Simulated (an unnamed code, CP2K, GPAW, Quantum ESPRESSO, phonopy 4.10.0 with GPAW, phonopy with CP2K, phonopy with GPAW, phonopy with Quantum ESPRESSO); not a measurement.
# CaInH3 (Pm-3m): zone-centre modes from displaced atoms, part 2 of 3

Aim: the zone-centre modes of CaInH3 (Pm-3m) from the forces on displaced atoms, in more than one program.

Quantum ESPRESSO 7.5; DFT PBE, scalar-relativistic, plane waves, SSSP efficiency pseudopotentials (first level; the others are named where they enter).

So far, highest optical zone-centre mode (no LO-TO term) (cm⁻¹): step 5 (from forces to phonons, Quantum ESPRESSO PBE (own cell)) 1261.

The structure was built from a prototype and need not be the compound's stable phase.

## (6) Relaxing the cell, GPAW PBE

A level has its own equilibrium cell, which is sought here; levels that aren't relaxed below take the first one's cell. Plane waves don't move with the atoms and converge with the cutoff; the PAW setups add fixed atomic parts.

This step: DFT PBE, scalar-relativistic, plane waves, GPAW PAW setups (GPAW 26.7.0).

relax.py

```python
import os
import numpy as np
from ase.io import read, write
from gpaw import GPAW, PW, FermiDirac
from ase.constraints import FixSymmetry
from ase.optimize import BFGS
from ase.filters import FrechetCellFilter

def calculator(label):
    return GPAW(mode=PW(850), xc='PBE', kpts={'size': (6, 6, 6), 'gamma': True}, occupations=FermiDirac(0.01),
                convergence={'forces': 1e-4, 'density': 1e-7}, maxiter=200, txt=label + '.txt')

atoms = read('POSCAR')
atoms.set_constraint(FixSymmetry(atoms, symprec=1e-3))
atoms.calc = calculator('relax')
opt = BFGS(FrechetCellFilter(atoms), trajectory='relax.traj')
if not opt.run(fmax=0.002, steps=80):
    raise RuntimeError('relaxation not converged')
print('cell', atoms.cell.cellpar().round(4), 'volume per atom', round(atoms.get_volume() / len(atoms), 4))
```

POSCAR

```
In Ca H 
 1.0000000000000000
     4.3628636999999983    0.0000000000000000    0.0000000000000000
     0.0000000000000000    4.3628636999999983    0.0000000000000000
     0.0000000000000000    0.0000000000000000    4.3628636999999983
 In  Ca  H  
   1   1   3
Direct
  0.0000000000000000  0.0000000000000000  0.0000000000000000
  0.4999999999999999  0.4999999999999999  0.4999999999999999
  0.4999999999999999  0.4999999999999999  0.0000000000000000
  0.4999999999999999  0.0000000000000000  0.4999999999999999
  0.0000000000000000  0.4999999999999999  0.4999999999999999
```

On the command line:

```bash
$ mpirun -n 4 gpaw python relax.py
```

The program printed:

```text
[clock times left out]
Step          Energy          fmax
BFGS:    0      -15.045121        0.014309
BFGS:    1      -15.045130        0.014050
BFGS:    2      -15.045360        0.002233
BFGS:    3      -15.045360        0.000161
cell [ 4.3714  4.3714  4.3714 90.     90.     90.    ] volume per atom 16.7066
cell [ 4.3714  4.3714  4.3714 90.     90.     90.    ] volume per atom 16.7066
cell [ 4.3714  4.3714  4.3714 90.     90.     90.    ] volume per atom 16.7066
cell [ 4.3714  4.3714  4.3714 90.     90.     90.    ] volume per atom 16.7066
```

The steps of the relaxation:

```
step  energy less that of the first step (eV)  volume (Å³)
   1                                   0.0000        83.05
   2                                   0.0000        83.06
   3                                  -0.0002        83.61
   4                                  -0.0002        83.53
```

```
conventional cell, symmetrised  before  after  change
                         a (Å)   4.363  4.371  +0.2 %
                         b (Å)   4.363  4.371  +0.2 %
                         c (Å)   4.363  4.371  +0.2 %
              volume (Å³/atom)   16.61  16.71  +0.6 %
```

Final coordinates:

```
CELL_PARAMETERS angstrom
4.37139 0.00000 0.00000
0.00000 4.37139 0.00000
0.00000 0.00000 4.37139
ATOMIC_POSITIONS crystal
In 0.00000 0.00000 0.00000
Ca 0.50000 0.50000 0.50000
H 0.50000 0.50000 0.00000
H 0.50000 0.00000 0.50000
H 0.00000 0.50000 0.50000
```

Numbers from this step:

```yaml
volume_per_atom: 16.71 Å³
```

Its volume is 0.6 % above that of the first level. The cutoff is raised for this step, since the stress converges more slowly than the forces and a low one would shrink the cell.

## (7) Displaced cells, GPAW PBE (own cell)

forces.py

```python
import os
import numpy as np
from ase.io import read, write
from gpaw import GPAW, PW, FermiDirac
from glob import glob
from ase.parallel import parprint, world

def calculator(label):
    return GPAW(mode=PW(650), xc='PBE', kpts={'size': (6, 6, 6), 'gamma': True}, occupations=FermiDirac(0.01),
                convergence={'forces': 1e-4, 'density': 1e-7}, maxiter=200, txt=label + '.txt')

forces = []
for name in sorted(glob('POSCAR-*')):
    atoms = read(name, format='vasp')
    atoms.calc = calculator(name.replace('POSCAR', 'disp'))
    forces.append(atoms.get_forces())
    parprint(name, 'energy', round(atoms.get_potential_energy(), 6), 'eV  largest force', round(float(abs(forces[-1]).max()), 5), 'eV/A', flush=True)
if world.rank == 0:
    np.save('forces.npy', np.array(forces))
```

POSCAR

```
In Ca H 
 1.0000000000000000
     4.3713879999999996    0.0000000000000000    0.0000000000000000
     0.0000000000000000    4.3713879999999996    0.0000000000000000
     0.0000000000000000    0.0000000000000000    4.3713879999999996
 In  Ca  H  
   1   1   3
Direct
  0.0000000000000000  0.0000000000000000  0.0000000000000000
  0.5000000000000000  0.5000000000000000  0.5000000000000000
  0.5000000000000000  0.5000000000000000  0.0000000000000000
  0.5000000000000000  0.0000000000000000  0.5000000000000000
  0.0000000000000000  0.5000000000000000  0.5000000000000000
```

displace.py

```python
import phonopy
from phonopy.interface.calculator import read_crystal_structure, write_supercells_with_displacements

cell, info = read_crystal_structure('POSCAR', interface_mode='vasp')
ph = phonopy.Phonopy(cell, supercell_matrix=[1, 1, 1], primitive_matrix='P')
ph.generate_displacements(distance=0.02)
write_supercells_with_displacements('vasp', ph.supercell, ph.supercells_with_displacements)
ph.save('phonopy_disp.yaml')
print(len(ph.supercells_with_displacements), 'displaced supercells of', len(ph.supercell), 'atoms')
```

On the command line:

```bash
$ python displace.py
$ mpirun -n 4 gpaw python forces.py
```

The program printed:

```text
POSCAR-001 energy -15.040323 eV  largest force 0.01873 eV/A
POSCAR-002 energy -15.039046 eV  largest force 0.12154 eV/A
POSCAR-003 energy -15.039718 eV  largest force 0.08123 eV/A
```

Worked out from the results:

```yaml
net_force_left_over_by_displaced_cell: 4.00e-5, 0, 1.00e-5 eV/Å
```

The largest force components lie between 0.019 and 0.12 eV/Å. The forces are taken at 650 eV, well under the cutoff of the relaxation, so they carry a larger basis error.

## (8) From forces to phonons, GPAW PBE (own cell)

phonons.py

```python
import numpy as np
import phonopy

ph = phonopy.load('phonopy_disp.yaml', produce_fc=False, is_nac=False)
f = np.load('forces.npy')
ph.forces = f - f.mean(axis=1, keepdims=True)
ph.produce_force_constants()
ph.symmetrize_force_constants()
ph.run_qpoints([[0, 0, 0]])
print('THz', np.round(ph.qpoints.frequencies[0], 3))
ph.set_irreps([0, 0, 0], degeneracy_tolerance=0.05)
ph.show_irreps()
```

On the command line:

```bash
$ python phonons.py
```

The program printed:

```text
THz [-11.306 -11.306 -11.306  -5.877  -5.877  -5.877  -0.      0.      0.
   3.914   3.914   3.914  37.729  37.729  37.729]

-------------------------------
  Irreducible representations
-------------------------------
q-point: [0. 0. 0.]
Point group: m-3m
Point group at q-point: m-3m

Original rotation matrices:

     1         2         3         4         5         6
 --------  --------  --------  --------  --------  --------
  1  0  0  -1  0  0   0 -1  0   0  1  0  -1  0  0   1  0  0
  0  1  0   0 -1  0   1  0  0  -1  0  0   0 -1  0   0  1  0
  0  0  1   0  0 -1   0  0  1   0  0 -1   0  0  1   0  0 -1

     7         8         9        10        11        12
 --------  --------  --------  --------  --------  --------
  0  1  0   0 -1  0   1  0  0  -1  0  0   0 -1  0   0  1  0
 -1  0  0   1  0  0   0 -1  0   0  1  0  -1  0  0   1  0  0
  0  0  1   0  0 -1   0  0 -1   0  0  1   0  0 -1   0  0  1

    13        14        15        16        17        18
 --------  --------  --------  --------  --------  --------
 -1  0  0   1  0  0   0  1  0   0 -1  0   0  0  1   0  0 -1
  0  1  0   0 -1  0   1  0  0  -1  0  0   1  0  0  -1  0  0
  0  0 -1   0  0  1   0  0 -1   0  0  1   0  1  0   0 -1  0

    19        20        21        22        23        24
 --------  --------  --------  --------  --------  --------
  0  0  1   0  0 -1   0  0  1   0  0 -1   0  0  1   0  0 -1
  0 -1  0   0  1  0  -1  0  0   1  0  0   0  1  0   0 -1  0
  1  0  0  -1  0  0   0 -1  0   0  1  0  -1  0  0   1  0  0

    25        26        27        28        29        30
 --------  --------  --------  --------  --------  --------
  0  0 -1   0  0  1   0  0 -1   0  0  1   0  0 -1   0  0  1
  1  0  0  -1  0  0   0 -1  0   0  1  0  -1  0  0   1  0  0
  0 -1  0   0  1  0  -1  0  0   1  0  0   0  1  0   0 -1  0

    31        32        33        34        35        36
 --------  --------  --------  --------  --------  --------
  0  0 -1   0  0  1   0  1  0   0 -1  0   1  0  0  -1  0  0
[...]
37        38        39        40        41        42
 --------  --------  --------  --------  --------  --------
[...]
43        44        45        46        47        48
 --------  --------  --------  --------  --------  --------
[...]
Transformation matrix:

 1.000  0.000  0.000
 0.000  1.000  0.000
 0.000  0.000  1.000

Rotation matrices after transformation matrix:

     E         i        C4        S4       C4^2       sgh
 --------  --------  --------  --------  --------  --------
[...]
C4        S4       C4^2       sgh       C2        sgd
 --------  --------  --------  --------  --------  --------
[...]
C4^2       sgh       C2        sgd       C3        S6
 --------  --------  --------  --------  --------  --------
[...]
C2        sgd       C3        S6        C4        S4
 --------  --------  --------  --------  --------  --------
[...]
C3        S6        C2        sgd       C3        S6
 --------  --------  --------  --------  --------  --------
[...]
C4        S4        C3        S6        C4        S4
 --------  --------  --------  --------  --------  --------
[...]
0  1  0   0 -1  0   0  0  1   0  0 -1   0  0  1   0  0 -1
  1  0  0  -1  0  0   1  0  0  -1  0  0   0 -1  0   0  1  0

    C3        S6        C2        sgd       C3        S6
 --------  --------  --------  --------  --------  --------
  0 -1  0   0  1  0  -1  0  0   1  0  0   0 -1  0   0  1  0
  0  0  1   0  0 -1   0  0  1   0  0 -1   0  0 -1   0  0  1
 -1  0  0   1  0  0   0  1  0   0 -1  0   1  0  0  -1  0  0

    C2        sgd       C3        S6        C4        S4
 --------  --------  --------  --------  --------  --------
 -1  0  0   1  0  0   0  1  0   0 -1  0   1  0  0  -1  0  0
  0  0 -1   0  0  1   0  0 -1   0  0  1   0  0 -1   0  0  1
  0 -1  0   0  1  0  -1  0  0   1  0  0   0  1  0   0 -1  0

Character table:

  1 ( -11.306): T1u
    ( 3,   0.0) ( 3, 180.0) ( 1,   0.0) ( 1, 180.0) ( 1, 180.0) ( 1,   0.0)
    ( 1,   0.0) ( 1, 180.0) ( 1, 180.0) ( 1,   0.0) ( 1, 180.0) ( 1,   0.0)
    ( 1, 180.0) ( 1,   0.0) ( 1, 180.0) ( 1,   0.0) ( 0,   0.0) ( 0,   0.0)
    ( 1, 180.0) ( 1,   0.0) ( 0,   0.0) ( 0,   0.0) ( 1,   0.0) ( 1, 180.0)
    ( 0,   0.0) ( 0,   0.0) ( 1, 180.0) ( 1,   0.0) ( 0,   0.0) ( 0,   0.0)
    ( 1,   0.0) ( 1, 180.0) ( 0,   0.0) ( 0,   0.0) ( 1,   0.0) ( 1, 180.0)
    ( 0,   0.0) ( 0,   0.0) ( 1, 180.0) ( 1,   0.0) ( 0,   0.0) ( 0,   0.0)
    ( 1, 180.0) ( 1,   0.0) ( 0,   0.0) ( 0,   0.0) ( 1,   0.0) ( 1, 180.0)

  4 (  -5.877): T2u
    ( 3,   0.0) ( 3, 180.0) ( 1, 180.0) ( 1,   0.0) ( 1, 180.0) ( 1,   0.0)
    ( 1, 180.0) ( 1,   0.0) ( 1, 180.0) ( 1,   0.0) ( 1,   0.0) ( 1, 180.0)
    ( 1, 180.0) ( 1,   0.0) ( 1,   0.0) ( 1, 180.0) ( 0,   0.0) ( 0,   0.0)
    ( 1,   0.0) ( 1, 180.0) ( 0,   0.0) ( 0,   0.0) ( 1, 180.0) ( 1,   0.0)
    ( 0,   0.0) ( 0,   0.0) ( 1,   0.0) ( 1, 180.0) ( 0,   0.0) ( 0,   0.0)
    ( 1, 180.0) ( 1,   0.0) ( 0,   0.0) ( 0,   0.0) ( 1, 180.0) ( 1,   0.0)
    ( 0,   0.0) ( 0,   0.0) ( 1,   0.0) ( 1, 180.0) ( 0,   0.0) ( 0,   0.0)
    ( 1,   0.0) ( 1, 180.0) ( 0,   0.0) ( 0,   0.0) ( 1, 180.0) ( 1,   0.0)

  7 (  -0.000): T1u
[...]
10 (   3.914): T1u
[...]
13 (  37.729): T1u
    ( 3,   0.0) ( 3, 180.0) ( 1,   0.0) ( 1, 180.0) ( 1, 180.0) ( 1,   0.0)
    ( 1,   0.0) ( 1, 180.0) ( 1, 180.0) ( 1,   0.0) ( 1, 180.0) ( 1,   0.0)
    ( 1, 180.0) ( 1,   0.0) ( 1, 180.0) ( 1,   0.0) ( 0,   0.0) ( 0,   0.0)
    ( 1, 180.0) ( 1,   0.0) ( 0,   0.0) ( 0,   0.0) ( 1,   0.0) ( 1, 180.0)
    ( 0,   0.0) ( 0,   0.0) ( 1, 180.0) ( 1,   0.0) ( 0,   0.0) ( 0,   0.0)
    ( 1,   0.0) ( 1, 180.0) ( 0,   0.0) ( 0,   0.0) ( 1,   0.0) ( 1, 180.0)
    ( 0,   0.0) ( 0,   0.0) ( 1, 180.0) ( 1,   0.0) ( 0,   0.0) ( 0,   0.0)
    ( 1, 180.0) ( 1,   0.0) ( 0,   0.0) ( 0,   0.0) ( 1,   0.0) ( 1, 180.0)
```

Worked out from the results:

```yaml
highest_optical_zone_centre_mode_no_lo_to_term: 1258 cm⁻¹
lowest_optical_zone_centre_mode: -377.1 cm⁻¹
```

No LO-TO term; unit eigenvectors of the mass-weighted matrix. The modes at Γ (shares of kinetic energy by element, %) (negative means imaginary):

```
mode  frequency (cm⁻¹)  symmetry  In %  Ca %  H %
   1            -377.1       T1u     3     1   96
   2            -377.1       T1u     3     1   96
   3            -377.1       T1u     3     1   96
   4            -196.0       T2u     0     0  100
   5            -196.0       T2u     0     0  100
   6            -196.0       T2u     0     0  100
   7               0.0       T1u    73    25    2
   8               0.0       T1u    73    25    2
   9               0.0       T1u    73    25    2
  10             130.5       T1u    24    72    4
  11             130.5       T1u    24    72    4
  12             130.5       T1u    24    72    4
  13            1258.5       T1u     0     2   98
  14            1258.5       T1u     0     2   98
  15            1258.5       T1u     0     2   98
```

The highest optical mode goes from 1261.4 cm⁻¹ in the first level to 1258.5 cm⁻¹, in a cell 0.6 % larger, which alone would push it that way.

## (9) The two compared: Quantum ESPRESSO PBE SSSP efficiency 45 (own cell) and GPAW PBE 650 (own cell)

Both runs label their modes, so like is set beside like.

Worked out from the results:

```
root-mean-square difference : 2.22 cm⁻¹
largest difference          : 3.11 cm⁻¹
```

Optical modes, paired by symmetry label. Frequencies side by side, by row:

```
q (reciprocal lattice)  mode  Quantum ESPRESSO PBE SSSP efficiency 45 (own cell) (cm⁻¹)  GPAW PBE 650 (own cell) (cm⁻¹)
                 0 0 0     1                                                       -376                          -377.1
                 0 0 0     2                                                       -376                          -377.1
                 0 0 0     3                                                       -376                          -377.1
                 0 0 0     4                                                     -192.9                            -196
                 0 0 0     5                                                     -192.9                            -196
                 0 0 0     6                                                     -192.9                            -196
                 0 0 0    10                                                      129.8                           130.5
                 0 0 0    11                                                      129.8                           130.5
                 0 0 0    12                                                      129.8                           130.5
                 0 0 0    13                                                       1261                            1258
                 0 0 0    14                                                       1261                            1258
                 0 0 0    15                                                       1261                            1258
```

The largest difference on the solved modes is 3.1 cm⁻¹, 0.25 % of the first level's highest frequency, on a mode that goes from 193i to 196i cm⁻¹.

## (10) Forces on displaced atoms, GPAW PBE szp(dzp)

Atomic orbitals (szp(dzp)) on a grid make a smaller and less complete basis than plane waves.

This step: DFT PBE, scalar-relativistic, numerical atomic orbitals (szp(dzp)), GPAW PAW setups (GPAW 26.7.0).

Edit forces.py of step 7 so:

```diff
@@ -3,3 +3,3 @@
 from ase.io import read, write
-from gpaw import GPAW, PW, FermiDirac
+from gpaw import GPAW, FermiDirac
 from glob import glob
@@ -8,4 +8,4 @@
 def calculator(label):
-    return GPAW(mode=PW(650), xc='PBE', kpts={'size': (6, 6, 6), 'gamma': True}, occupations=FermiDirac(0.01),
-                convergence={'forces': 1e-4, 'density': 1e-7}, maxiter=200, txt=label + '.txt')
+    return GPAW(mode='lcao', basis='szp(dzp)', h=0.14, xc='PBE', kpts={'size': (6, 6, 6), 'gamma': True},
+                occupations=FermiDirac(0.01), convergence={'density': 1e-7}, maxiter=200, txt=label + '.txt')
```

POSCAR

```
In Ca H 
 1.0000000000000000
     4.3628636999999983    0.0000000000000000    0.0000000000000000
     0.0000000000000000    4.3628636999999983    0.0000000000000000
     0.0000000000000000    0.0000000000000000    4.3628636999999983
 In  Ca  H  
   1   1   3
Direct
  0.0000000000000000  0.0000000000000000  0.0000000000000000
  0.4999999999999999  0.4999999999999999  0.4999999999999999
  0.4999999999999999  0.4999999999999999  0.0000000000000000
  0.4999999999999999  0.0000000000000000  0.4999999999999999
  0.0000000000000000  0.4999999999999999  0.4999999999999999
```

displace.py is that of step 7.

On the command line:

```bash
$ python displace.py
$ mpirun -n 4 gpaw python forces.py
```

The program printed:

```text
POSCAR-001 energy -14.214279 eV  largest force 0.0207 eV/A
POSCAR-002 energy -14.213018 eV  largest force 0.12016 eV/A
POSCAR-003 energy -14.213624 eV  largest force 0.0871 eV/A
```

Worked out from the results:

```
net force left over, by displaced cell : 0.00395, 0.00227, 0.00513 eV/Å
```

The largest force components lie between 0.021 and 0.12 eV/Å. The forces don't sum to zero: up to 0.0051 eV/Å is left over, a ripple of the grid that the frequencies inherit.

## (11) Force constants by phonopy, GPAW PBE szp(dzp)

phonons.py is that of step 8.

On the command line:

```bash
$ python phonons.py
```

The program printed:

```text
THz [-10.602 -10.602 -10.602   0.      0.      0.      3.032   3.032   3.032
   4.057   4.057   4.057  38.666  38.666  38.666]

-------------------------------
  Irreducible representations
-------------------------------
q-point: [0. 0. 0.]
Point group: m-3m
Point group at q-point: m-3m

Original rotation matrices:

     1         2         3         4         5         6
 --------  --------  --------  --------  --------  --------
  1  0  0  -1  0  0   0 -1  0   0  1  0  -1  0  0   1  0  0
  0  1  0   0 -1  0   1  0  0  -1  0  0   0 -1  0   0  1  0
  0  0  1   0  0 -1   0  0  1   0  0 -1   0  0  1   0  0 -1

     7         8         9        10        11        12
 --------  --------  --------  --------  --------  --------
[...]
13        14        15        16        17        18
 --------  --------  --------  --------  --------  --------
[...]
37        38        39        40        41        42
[...]
43        44        45        46        47        48
[...]
Transformation matrix:

 1.000  0.000  0.000
[...]
C2        sgd       C3        S6        C4        S4
[...]
C3        S6        C2        sgd       C3        S6
[...]
C4        S4        C3        S6        C4        S4
[...]
C3        S6        C2        sgd       C3        S6
 --------  --------  --------  --------  --------  --------
[...]
C2        sgd       C3        S6        C4        S4
 --------  --------  --------  --------  --------  --------
[...]
0  0 -1   0  0  1   0  0 -1   0  0  1   0  0 -1   0  0  1
  0 -1  0   0  1  0  -1  0  0   1  0  0   0  1  0   0 -1  0

Character table:

  1 ( -10.602): T1u
    ( 3,   0.0) ( 3, 180.0) ( 1,   0.0) ( 1, 180.0) ( 1, 180.0) ( 1,   0.0)
    ( 1,   0.0) ( 1, 180.0) ( 1, 180.0) ( 1,   0.0) ( 1, 180.0) ( 1,   0.0)
    ( 1, 180.0) ( 1,   0.0) ( 1, 180.0) ( 1,   0.0) ( 0,   0.0) ( 0,   0.0)
[...]
4 (   0.000): T1u
[...]
7 (   3.032): T2u
[...]
10 (   4.057): T1u
[...]
13 (  38.666): T1u
[...]
( 0,   0.0) ( 0,   0.0) ( 1, 180.0) ( 1,   0.0) ( 0,   0.0) ( 0,   0.0)
    ( 1, 180.0) ( 1,   0.0) ( 0,   0.0) ( 0,   0.0) ( 1,   0.0) ( 1, 180.0)
```

Worked out from the results:

- highest optical zone-centre mode (no LO-TO term): 1290 cm⁻¹
- lowest optical zone-centre mode: -353.6 cm⁻¹

No LO-TO term; unit eigenvectors of the mass-weighted matrix. Modes at Γ, with each element's share of the kinetic energy (negative means imaginary):

```
mode  frequency (cm⁻¹)  symmetry  In %  Ca %  H %
   1            -353.6       T1u     4     1   95
   2            -353.6       T1u     4     1   95
   3            -353.6       T1u     4     1   95
   4               0.0       T1u    73    25    2
   5               0.0       T1u    73    25    2
   6               0.0       T1u    73    25    2
   7             101.2       T2u     0     0  100
   8             101.2       T2u     0     0  100
   9             101.2       T2u     0     0  100
  10             135.3       T1u    24    72    5
  11             135.3       T1u    24    72    5
  12             135.3       T1u    24    72    5
  13            1289.8       T1u     0     2   98
  14            1289.8       T1u     0     2   98
  15            1289.8       T1u     0     2   98
```

The highest optical mode goes from 1261 cm⁻¹ in the first level to 1290 cm⁻¹ in the same cell.

[end of part 2 of 3]

[Host names and launcher messages were left out of these logs when they were recorded.]

[Logs are printed without paths, hosts, clocks, repeated set-up lines and the standing remarks that a program may print on its own settings, such as how far it seeks lower states.]

[Hosts, paths, dates, database ids (printed as entryN), source tags and the programs' standing remarks are cut or masked in the printed files.]
